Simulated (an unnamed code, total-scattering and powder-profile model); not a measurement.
## One structure, several PDFs: Mg2CoS4

Space group C2/m (no. 12), a = 11.5867 Å, b = 3.6281 Å, c = 6.3963 Å, β = 117.47°.

```
site  atom       x  y       z
  2a    Co       0  0       0
  4i     S  0.6302  0  0.9992
  4i     S  0.9047  0  0.6033
  4i    Mg  0.7049  0  0.6831
```

The structure is made up (other elements in a known structure type) and was relaxed with DFT (PBE) in that symmetry; it need not be stable.

Simulated PDF in the usual small-box form: Gaussian pair peaks weighted by bi bj/⟨b⟩² (atomic numbers for X-rays), the baseline −4πρ₀r, resolution damping and a Fourier cut at Qmax. Base settings: X-ray weights (bi = Z), Uiso Co 0.0136, S 0.0134, Mg 0.0156 Å², Qmax 20 Å⁻¹, Qdamp 0.02 Å⁻¹, Qbroad 0.02 Å⁻¹, δ₂ 2 Å², r up to 10.0 Å.

Maxima of clear prominence from the shortest distance on (24 at most), r in Å (G in Å⁻²): 2.37 (2.5), 3.24 (0.4), 4.27 (1.7), 6.05 (2.0), 6.51 (1.7), 8.22 (1.9), 9.30 (0.9).

Change: the S site 3 moved by 0.1922 Å.

Maxima: 2.41 (1.8), 3.15 (0.6), 3.63 (0.0), 4.25 (1.9), 4.74 (-0.1), 6.02 (2.6), 7.39 (-0.1), 8.13 (2.6), 9.32 (0.5). Against the base, the maximum nearest 2.37 Å goes from 2.5 to 1.8 Å⁻² (shells may merge or split there), the r.m.s. of G beyond 7.0 Å goes from 1.10 to 1.22 and the largest change of G is -0.9 Å⁻², at 2.3 Å. Distances to the moved atoms change, so their peaks shift or split.

Run time: 2.5 min on 4 threads of Arm Neoverse V2, shared host (unnamed code, cell relaxation, PBE, spin-polarised, Mg2CoS4, 7 atoms, k-mesh 8×8×5, cutoff 420 eV).

[Logs are printed without paths, hosts, clocks, repeated set-up lines and the standing remarks that a program may print on its own settings, such as how far it seeks lower states.]

[A formula made up here can match a known compound.]
